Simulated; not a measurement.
# H-type MoSSe bilayer (3R stacking) in a perpendicular field, part 2 of 3

What dipole does a perpendicular field induce in the H-type MoSSe bilayer (3R stacking), and does the gap follow? A positive field points along +c.

Plane-wave DFT, PBE-D3(BJ), built-in PAW.

So far. Step 2 (Relaxing the slab): The lattice constant a goes from 3.250 to 3.216 Å.

## 3. Atoms held, field 0, start network

A sawtooth potential applies the field, turning back in the middle of the vacuum. With the dipole correction the typed value is the field outside the slab. The induced dipole is small, so the SCF threshold is tight.

The cell differs from the one that the last finished run ended in (c 50.636 → 27.402 Å).

Input file input.yaml:

```yaml
crystal:
  lattice:
    - [3.2164178634, 0.0, 0.0]
    - [-1.6082089317, 2.7854995789, 0.0]
    - [0.0, 0.0, 27.401825012]
  atoms:
    - { symbol: Se, position: [0.3333333333, 0.6666666667, 0.3284452768] }
    - { symbol: Mo, position: [0.0, 0.0, 0.3908329215] }
    - { symbol: S, position: [0.3333333333, 0.6666666667, 0.446673309] }
    - { symbol: Se, position: [0.6666666667, 0.3333333333, 0.5533066759] }
    - { symbol: Mo, position: [0.3333333333, 0.6666666667, 0.6156148017] }
    - { symbol: S, position: [0.6666666667, 0.3333333333, 0.6715547232] }
kpoints:
  mp_grid: { grid: [18, 18, 1] }
  band_path:
    path: [[0, 0, 0], [0.5, 0, 0], [0.33333333, 0.33333333, 0], [0, 0, 0]]
    npoints: 16
hamiltonian:
  xc: pbe
  dispersion: d3bj
scf:
  occupations: { method: fermi_dirac, width: 0.02585 }
  convergence: { dr2_threshold: 1.0e-10 }
efield:
  axis: 3
  dipole_correction: true
  ramp_position: 0.97
  ramp_width: 0.06
  amplitude: 0
output:
  dos: { projected: true, e_range: [-6, 5] }
  write_potential: true
  write_density: true
  volumetric_format: npy
  elf: true
```

Command:

```bash
> dft run input.yaml --threads 4 --pin off --max-ram 8192MiB --backend cpu --events-out ev --progress --plain --runs-dir out
```

Numbers of over 12 decimals in the logs are rounded to 6 here.

Log:

```text
[...]
Crystal: 6 atoms, lattice volume = 245.502 Å³
Basis set: ecut = 420 eV, 4891 PW (Γ)
Bands: 44, of which v1, the nominal top of the filled ones, is band 36 counted from 1 (35 counted from 0)
Symmetry: 6 space group operations
[...]
k-points: 37 of 324 (time reversal used)
[...]
SCF iter   1: F=—  HF=-22661.277944 eV  |F-HF|=—  |Δ(HF+E_count)|=         —  Δρ=4.45e-3  dr2=1.98e-1  ethr=1.77e-3  p=-0.080 e·Å  D=-5.87e-2 V/Å  ΔV_dip=1.61 eV  dr2_dipole=2.72e-2  V_vac-E_F(+/−)=5.37/3.76 eV  ⟨swp⟩=10.6  Hψ=7503  notcnv=0  defer=6
efield: sawtooth ramp at fractional position 0.9700 (set: `efield.ramp_position`, or a place that a band, a saddle search or an elastic batch's reference lends), width 0.0600; the density the first Hamiltonian is built on has a dipole p = -0.080 e·Å; the dipole correction subtracts the counter field D = -5.87e-2 V/Å, which shifts the + side's vacuum level by +1.61 eV against the − side's; the planar-averaged density in the ramp window peaks in size at 1.7e-5 e/Å³
[...]
SCF iter   2: F=—  HF=-22661.277518 eV  |F-HF|=—  |Δ(HF+E_count)|=   4.26e-4  Δρ=3.02e-3  dr2=1.03e-1  ethr=2.74e-4  p=-0.045 e·Å  D=-3.33e-2 V/Å  ΔV_dip=0.91 eV  dr2_dipole=2.62e-2  V_vac-E_F(+/−)=5.21/4.30 eV  ⟨swp⟩=3.2  Hψ=2631  notcnv=0  defer=91
[...]
SCF iter  14: F=-22661.271418 eV  HF=-22661.271418 eV  |F-HF|=8.73e-11  |Δ(HF+E_count)|=  1.09e-11  Δρ=4.49e-8  dr2=1.13e-11  ethr=1.00e-12  p=-0.065 e·Å  D=-4.81e-2 V/Å  ΔV_dip=1.32 eV  dr2_dipole=5.14e-15  V_vac-E_F(+/−)=5.35/4.03 eV  ⟨swp⟩=2.0  Hψ=3034  notcnv=0
SCF 1 converged in 14 iterations: F = -22661.271418 eV  dr2 = 1.13e-11
[...]
NSCF: frozen V_eff on 49 k-points
efield: sawtooth ramp at fractional position 0.9700 (kept from the solve that this one continues, or follows in the run), width 0.0600; the density the first Hamiltonian is built on has a dipole p = -0.065 e·Å; the dipole correction subtracts the counter field D = -4.81e-2 V/Å, which shifts the + side's vacuum level by +1.32 eV against the − side's; the planar-averaged density in the ramp window peaks in size at 4.4e-6 e/Å³
WARN: The output density's exchange-correlation potential varies sharply where the density is thin. Do not read a vacuum level from v_tot or v_xc, or from such a field of the output density. On a cell that repeats whose density bears no net charge and no dipole along the vacuum's axis use v_es (v_loc + v_h of the components); under efield.dipole_correction with no amplitude use v_es + v_field, which holds any externa [...]
SCF converged after 14 iterations
Free energy (F): -22661.271418 eV
[...]
Internal energy: -22661.271418 eV  (E = F + TS)
E sigma→0 (E₀):  -22661.271418 eV
Fermi energy:    3.115864 eV
Dipole field:    D = -0.048074 V/Å  (p = -0.065223 e·Å, saw-weighted, corrected)
Work function:   Φ+ = 5.3493 eV   Φ− = 4.0320 eV
Levels:          The Fermi level and band energies are counted from a zero that moves with the ramp; work functions are not
[...]
--- Band table (eV; the first three rows and the last of 37) ---
  k-point 0: bands = [... 32 lower, 1.3104, 1.3104, 2.0657, 2.6947, 4.7507, 4.7507, 5.1208, 5.1208, ... 4 higher]
  k-point 1: bands = [... 32 lower, 1.2449, 1.3081, 2.0896, 2.6347, 4.6897, 4.8002, 4.9260, 5.0797, ... 4 higher]
  k-point 2: bands = [... 32 lower, 1.0837, 1.2899, 2.0785, 2.4502, 4.4396, 4.6442, 4.7833, 5.0920, ... 4 higher]
  k-point 36: bands = [... 32 lower, -0.0905, 0.2684, 1.9077, 2.4572, 3.5705, 4.1340, 4.6563, 5.2303, ... 4 higher]
```

Elapsed: 21 s, on 4 threads of Arm Neoverse V1, shared host; peak memory 0.83 GiB; 82 s of CPU time.

Numbers from this step:

```yaml
dipole_along_the_normal: -0.06522 e·Å
gap_along_the_path: 0.8758 eV
smallest_direct_gap_along_the_path: 1.113 eV
step_between_the_vacuum_levels: 1.317 eV
ionisation_energy_upper_face: 5.770 eV
electron_affinity_upper_face: 4.895 eV
ionisation_energy_lower_face: 4.453 eV
gap_the_smaller_of_path_and_mesh: 0.8758 eV
```

Running mean over a fixed 2.7 Å (it still follows the layers) of the planar mean; the ramp of the sawtooth is left out. Table of electron's electrostatic potential energy less the Fermi level by z:

z (Å), electron's electrostatic potential energy less the Fermi level (eV) and a bar from the least value:
```
      3.5        4.0 ############################
      4.0        4.0 ############################
      4.5        4.0 ############################
      5.0        4.0 ############################
      5.5        4.0 ############################
      6.0        4.0 ############################
      6.5        3.8 ###########################
      7.0        3.0 ##########################
      7.5        1.3 #######################
      8.0       -0.6 ###################
      8.5       -2.5 ################
      9.0       -5.1 ###########
      9.5       -8.8 #####
     10.0      -10.8 #
     10.5      -11.1 #
     11.0      -11.5 
     11.5      -11.2 #
     12.0       -8.2 ######
     12.5       -4.3 #############
     13.0       -2.2 #################
     13.5       -1.3 ##################
     14.0       -0.9 ###################
     14.5       -1.7 #################
     15.0       -3.6 ##############
     15.5       -7.1 ########
     16.0       -9.9 ###
     16.5      -10.5 ##
     17.0      -10.8 #
     17.5      -10.9 #
     18.0       -8.8 #####
     18.5       -4.7 ############
     19.0       -1.7 ##################
     19.5        0.7 ######################
     20.0        3.1 ##########################
     20.5        4.8 #############################
     21.0        5.2 ##############################
     21.5        5.3 ##############################
     22.0        5.3 ##############################
     22.5        5.3 ##############################
     23.0        5.3 ##############################
     23.5        5.3 ##############################
     24.0        5.3 ##############################
```

The density of states has structure finer than the step of the table below, so its rows give means over 0.25 eV, whole bins alone (the curve runs from -6 to 2.19 eV). Peaks (eV: height): -5.060: 10.8, -4.510: 15.3, -4.240: 12.2, -1.810: 14.3, 1.280: 11.4, 1.910: 12.0, 1.970: 12.1.

Table of density of states by energy, zero at the Fermi level of the run, which the smearing sets inside the gap; means over each step:

```
energy (eV)  density of states (states/eV a cell)
      -5.75                                  3.93
      -5.50                                  5.00
      -5.25                                  2.48
      -5.00                                  5.66
      -4.75                                  2.49
      -4.50                                  7.31
      -4.25                                  6.59
      -4.00                                  3.93
      -3.75                                  6.38
      -3.50                                  4.76
      -3.25                                  3.55
      -3.00                                  5.90
      -2.75                                  5.24
      -2.50                                  6.10
      -2.25                                  5.90
      -2.00                                  4.26
      -1.75                                  5.41
      -1.50                                  3.53
      -1.25                                  4.30
      -1.00                                  2.84
      -0.75                                  1.08
      -0.50                                 0.272
      -0.25                                     0
       0.00                                     0
       0.25                                     0
       0.50                                  1.48
       0.75                                  4.24
       1.00                                  4.10
       1.25                                  7.58
       1.50                                  5.95
       1.75                                  5.69
       2.00                                  8.07
```

Projected DOS per atom over height of the atomic layer and energy from the Fermi level. Layers: Se Mo S Se Mo S from below.

Ten even steps from '_' (0.00 states/eV) to '@' (2.88 states/eV), each cell a mean:
```
..==::::@@--
..++::..##..
::@@::..++__
::%%..______
..--________
____________
____________
________..__
______..++::
__::__..++::
..**::::::..
..::..==--::
==--::==::--
==----::::::
--..::..::::
..--::::====
..--::::::::
--====----==
::::::::::::
----==......
......::--==
......----::
```
Columns: height of the atomic layer (Å) from 9 to 18.4 (not evenly spaced); rows upwards: energy from the Fermi level (eV) from -5.96 to 2.14.

The electronic bands at the labelled points (eV, zero at the Fermi level of the run, which the smearing sets inside the gap):

```
  point  band 33  band 34  band 35  band 36  band 37  band 38  band 39  band 40
      Γ    -1.81    -1.81    -1.05    -0.42     1.63     1.63     2.00     2.00
halfway    -2.18    -2.05    -1.75    -1.34     0.71     1.15     1.29     1.73
      M    -1.92    -1.86    -1.35    -1.29     0.97     1.37     1.53     1.89
halfway    -2.94    -2.60    -1.44    -0.89     0.84     1.39     1.67     2.03
      K    -3.21    -2.85    -1.21    -0.66     0.45     1.02     1.54     2.11
halfway    -2.35    -1.87    -1.78    -1.26     0.49     1.00     1.17     1.58
      Γ    -1.81    -1.81    -1.05    -0.42     1.63     1.63     2.00     2.00
```

Electrostatic potential energy in the ca plane at fractional y = 0.667, with atoms of Se and S and Mo within 0.2 Å of it. With pseudopotentials it is smooth inside the atoms' cores, unlike the true potential.

Ten even steps from '0' (-43 eV) to '9' (8 eV), each cell a mean:
```
99999999999999999999998755789999999876788888
99999999999999999999998755789999999876788888
99999999999999999987778877888889999987887667
99999999999999999865557888863358999999873113
99999999999999999756765898731226999999850000
99999999999999999757765898722226999999850000
99999999999999999855556888852247999999862002
99999999999999999987678877887789999988887557
```
Columns run along c (16.0 Å, from fractional 0.07 to 0.65 of the cell; values clipped at the 3rd and 97th percentile), rows up along a (3.2 Å). Atoms in or near the plane, at fractional coordinates: Se at (0.33, 0.33), S at (0.45, 0.33), Mo at (0.62, 0.33).

Valence density in the ca plane at fractional y = 0.667, with atoms of Se and S and Mo within 0.2 Å of it. It is the smooth field of the valence electrons, not physical close to the nuclei.

Ten steps, logarithmic in the rise over the least value, from '0' (0 e/Å³) to '9' (26 e/Å³), each cell a mean:
```
00000000000000000001111222211100000122211111
00000000000000000001111222211100000122211111
00000000000000000012221122222211000112212222
00000000000000000134542111233332100011124554
00000000000000001258963211233232100001135666
00000000000000001259973211232233100001135666
00000000000000000135642111233332100011124554
00000000000000000012222122222211000111112332
```
Columns run along c (16.0 Å, from fractional 0.07 to 0.65 of the cell), rows up along a (3.2 Å). Atoms in or near the plane, at fractional coordinates: Se at (0.33, 0.33), S at (0.45, 0.33), Mo at (0.62, 0.33).

ELF in the ca plane at fractional y = 0.667, with atoms of Se and S and Mo within 0.2 Å of it. It is the smooth field of the valence electrons, not physical close to the nuclei.

Values, 5 rows by 16 columns, each cell a mean:
```
0.00 0.00 0.00 0.01 0.09 0.27 0.21 0.29 0.22 0.15 0.26 0.72 0.58 0.28 0.63 0.74
0.00 0.00 0.00 0.07 0.39 0.59 0.41 0.23 0.52 0.49 0.20 0.61 0.48 0.28 0.50 0.62
0.00 0.00 0.02 0.32 0.82 0.63 0.60 0.31 0.63 0.80 0.24 0.23 0.35 0.65 0.35 0.20
0.00 0.00 0.02 0.38 0.85 0.49 0.56 0.34 0.48 0.75 0.28 0.14 0.36 0.62 0.37 0.12
0.00 0.00 0.01 0.16 0.63 0.73 0.54 0.25 0.69 0.71 0.17 0.48 0.40 0.42 0.40 0.46
```
Columns run along c (16.0 Å, from fractional 0.13 to 0.71 of the cell), rows up along a (3.2 Å). Atoms in or near the plane, at fractional coordinates: Se at (0.33, 0.33), S at (0.45, 0.33), Mo at (0.62, 0.33).

The gap is 0.88 eV, with the valence edge 5.77 eV and the conduction edge 4.89 eV under the upper vacuum level.

## 4. Single point, field 0.05 V/Å

input.yaml, as its differences from that of step 3:

```diff
@@ -28,5 +28,4 @@
   ramp_width: 0.06
-  amplitude: 0
+  amplitude: 0.05
 output:
-  dos: { projected: true, e_range: [-6, 5] }
   write_potential: true
@@ -34,2 +33 @@
   volumetric_format: npy
-  elf: true
```

Log:

```text
[...]
Crystal: 6 atoms, lattice volume = 245.502 Å³
Basis set: ecut = 420 eV, 4891 PW (Γ)
Bands: 44, of which v1, the nominal top of the filled ones, is band 36 counted from 1 (35 counted from 0)
Symmetry: 6 space group operations
[...]
k-points: 37 of 324 (time reversal used)
[...]
k-point 0: bands = [... 32 lower, 1.3260, 1.3260, 2.0694, 2.7001, 4.7321, 4.7321, 5.0980, 5.0980, ... 4 higher]
  k-point 1: bands = [... 32 lower, 1.2604, 1.3186, 2.0943, 2.6406, 4.6703, 4.7820, 4.9032, 5.0565, ... 4 higher]
  k-point 2: bands = [... 32 lower, 1.0989, 1.2931, 2.0815, 2.4598, 4.4152, 4.6277, 4.7645, 5.0899, ... 4 higher]
  k-point 36: bands = [... 32 lower, -0.0971, 0.2854, 1.8868, 2.4729, 3.5497, 4.1497, 4.6378, 5.2465, ... 4 higher]
[key lines of the parts left out:]
SCF converged after 15 iterations
Free energy (F): -22661.268825 eV
Fermi energy:    3.108709 eV
Dipole field:    D = -0.028375 V/Å  (p = -0.038497 e·Å, saw-weighted, corrected)
```

The job ended after 21 s (4 threads; peak memory 0.8 GiB).

The dipole is -0.0385 e·Å, 0.0267 e·Å from its value without field, and the gap 0.850 eV.

## 5. Atoms held, field -0.05 V/Å

input.yaml, as its differences from that of step 4:

```diff
@@ -28,3 +28,3 @@
   ramp_width: 0.06
-  amplitude: 0.05
+  amplitude: -0.05
 output:
```

Log:

```text
[...]
Crystal: 6 atoms, lattice volume = 245.502 Å³
Basis set: ecut = 420 eV, 4891 PW (Γ)
Bands: 44, of which v1, the nominal top of the filled ones, is band 36 counted from 1 (35 counted from 0)
Symmetry: 6 space group operations
[...]
k-points: 37 of 324 (time reversal used)
[...]
k-point 0: bands = [... 32 lower, 1.2946, 1.2946, 2.0612, 2.6900, 4.7692, 4.7692, 5.1436, 5.1436, ... 4 higher]
  k-point 1: bands = [... 32 lower, 1.2291, 1.2974, 2.0840, 2.6294, 4.7088, 4.8181, 4.9486, 5.1027, ... 4 higher]
  k-point 2: bands = [... 32 lower, 1.0683, 1.2866, 2.0746, 2.4415, 4.4639, 4.6603, 4.8018, 5.0775, ... 4 higher]
  k-point 36: bands = [... 32 lower, -0.0829, 0.2513, 1.9285, 2.4413, 3.5912, 4.1180, 4.6745, 5.2140, ... 4 higher]
[key lines of the parts left out:]
SCF converged after 15 iterations
Free energy (F): -22661.275347 eV
Fermi energy:    3.123121 eV
Dipole field:    D = -0.067761 V/Å  (p = -0.091933 e·Å, saw-weighted, corrected)
```

It took 21 s on 4 threads; peak memory 0.81 GiB.

The dipole is -0.0919 e·Å, -0.0267 e·Å from its value without field, and the gap 0.901 eV.

## 6. Atoms held, field 0.1 V/Å

input.yaml, as its differences from that of step 5:

```diff
@@ -26,5 +26,5 @@
   dipole_correction: true
-  ramp_position: 0.97
-  ramp_width: 0.06
-  amplitude: -0.05
+  ramp_position: 0.9544
+  ramp_width: 0.0858
+  amplitude: 0.1
 output:
```

Log:

```text
[...]
Crystal: 6 atoms, lattice volume = 245.502 Å³
Basis set: ecut = 420 eV, 4891 PW (Γ)
Bands: 44, of which v1, the nominal top of the filled ones, is band 36 counted from 1 (35 counted from 0)
Symmetry: 6 space group operations
[...]
k-points: 37 of 324 (time reversal used)
[...]
k-point 0: bands = [... 32 lower, 1.3494, 1.3494, 2.0805, 2.7141, 4.7213, 4.7213, 5.0832, 5.0832, ... 4 higher]
  k-point 1: bands = [... 32 lower, 1.2837, 1.3369, 2.1065, 2.6553, 4.6589, 4.7718, 4.8883, 5.0412, ... 4 higher]
  k-point 2: bands = [... 32 lower, 1.1219, 1.3042, 2.0917, 2.4781, 4.3985, 4.6189, 4.7536, 5.0762, ... 4 higher]
  k-point 36: bands = [... 32 lower, -0.0946, 0.3101, 1.8739, 2.4963, 3.5369, 4.1731, 4.6271, 5.2349, ... 4 higher]
[key lines of the parts left out:]
SCF converged after 15 iterations
Free energy (F): -22661.267568 eV
Fermi energy:    3.109712 eV
Dipole field:    D = -0.008671 V/Å  (p = -0.011765 e·Å, saw-weighted, corrected)
```

Wall time 21 s (4 threads); peak memory 0.81 GiB.

The dipole is -0.0118 e·Å, 0.0535 e·Å from its value without field, and the gap 0.823 eV.

## 7. Single point, field -0.1 V/Å

input.yaml, as its differences from that of step 6:

```diff
@@ -28,3 +28,3 @@
   ramp_width: 0.0858
-  amplitude: 0.1
+  amplitude: -0.1
 output:
```

Log:

```text
[...]
Crystal: 6 atoms, lattice volume = 245.502 Å³
Basis set: ecut = 420 eV, 4891 PW (Γ)
Bands: 44, of which v1, the nominal top of the filled ones, is band 36 counted from 1 (35 counted from 0)
Symmetry: 6 space group operations
[...]
k-points: 37 of 324 (time reversal used)
[...]
k-point 0: bands = [... 32 lower, 1.2776, 1.2776, 2.0551, 2.6849, 4.7866, 4.7866, 5.1653, 5.1653, ... 4 higher]
  k-point 1: bands = [... 32 lower, 1.2122, 1.2857, 2.0769, 2.6239, 4.7268, 4.8349, 4.9702, 5.1248, ... 4 higher]
  k-point 2: bands = [... 32 lower, 1.0517, 1.2822, 2.0689, 2.4329, 4.4871, 4.6752, 4.8192, 5.0614, ... 4 higher]
  k-point 36: bands = [... 32 lower, -0.0752, 0.2331, 1.9482, 2.4243, 3.6108, 4.1009, 4.6915, 5.1964, ... 4 higher]
[key lines of the parts left out:]
SCF converged after 15 iterations
Free energy (F): -22661.280611 eV
Fermi energy:    3.129526 eV
Dipole field:    D = -0.087445 V/Å  (p = -0.118639 e·Å, saw-weighted, corrected)
```

It took 21 s on 4 threads; peak memory 0.81 GiB.

The dipole is -0.119 e·Å, -0.0534 e·Å from its value without field, and the gap 0.926 eV.

## 8. Single point, field 0.2 V/Å

input.yaml, as its differences from that of step 7:

```diff
@@ -28,3 +28,3 @@
   ramp_width: 0.0858
-  amplitude: -0.1
+  amplitude: 0.2
 output:
```

Log:

```text
[...]
Crystal: 6 atoms, lattice volume = 245.502 Å³
Basis set: ecut = 420 eV, 4891 PW (Γ)
Bands: 44, of which v1, the nominal top of the filled ones, is band 36 counted from 1 (35 counted from 0)
Symmetry: 6 space group operations
[...]
k-points: 37 of 324 (time reversal used)
[...]
k-point 0: bands = [... 32 lower, 1.3838, 1.3838, 2.0892, 2.7322, 4.6878, 4.6878, 5.0416, 5.0416, ... 4 higher]
  k-point 1: bands = [... 32 lower, 1.3179, 1.3614, 2.1171, 2.6747, 4.6238, 4.7393, 4.8466, 4.9989, ... 4 higher]
  k-point 2: bands = [... 32 lower, 1.1555, 1.3140, 2.0987, 2.5053, 4.3530, 4.5892, 4.7196, 5.0367, ... 4 higher]
  k-point 36: bands = [... 32 lower, -0.0981, 0.3475, 1.8362, 2.5308, 3.4994, 4.2077, 4.5935, 5.1962, ... 4 higher]
[key lines of the parts left out:]
SCF converged after 17 iterations
Free energy (F): -22661.269066 eV
Fermi energy:    3.100497 eV
Dipole field:    D = 0.030768 V/Å  (p = 0.041744 e·Å, saw-weighted, corrected)
```

It took 23 s on 4 threads; peak memory 0.81 GiB; 89 s of CPU time.

The dipole is 0.0417 e·Å, 0.107 e·Å from its value without field, and the gap 0.767 eV.

(Continued in part 3 of 3.)

[Logs are printed without paths, hosts, clocks, repeated set-up lines and the standing remarks that a program may print on its own settings, such as how far it seeks lower states.]

[Hosts, paths, dates, database ids (printed as entryN), source tags and the programs' standing remarks are cut or masked in the printed files.]

[Maps of the electrostatic potential energy from the program leave out the sawtooth potential of an applied field or a dipole correction, so their vacuum need not be flat; planar profiles and work functions include it.]

[The density of states shown here was stored with 400 of the rows of the run's finer table, so its peaks can read low, often by over a quarter, or be missed, and its means over a window can be off by a tenth or more.]
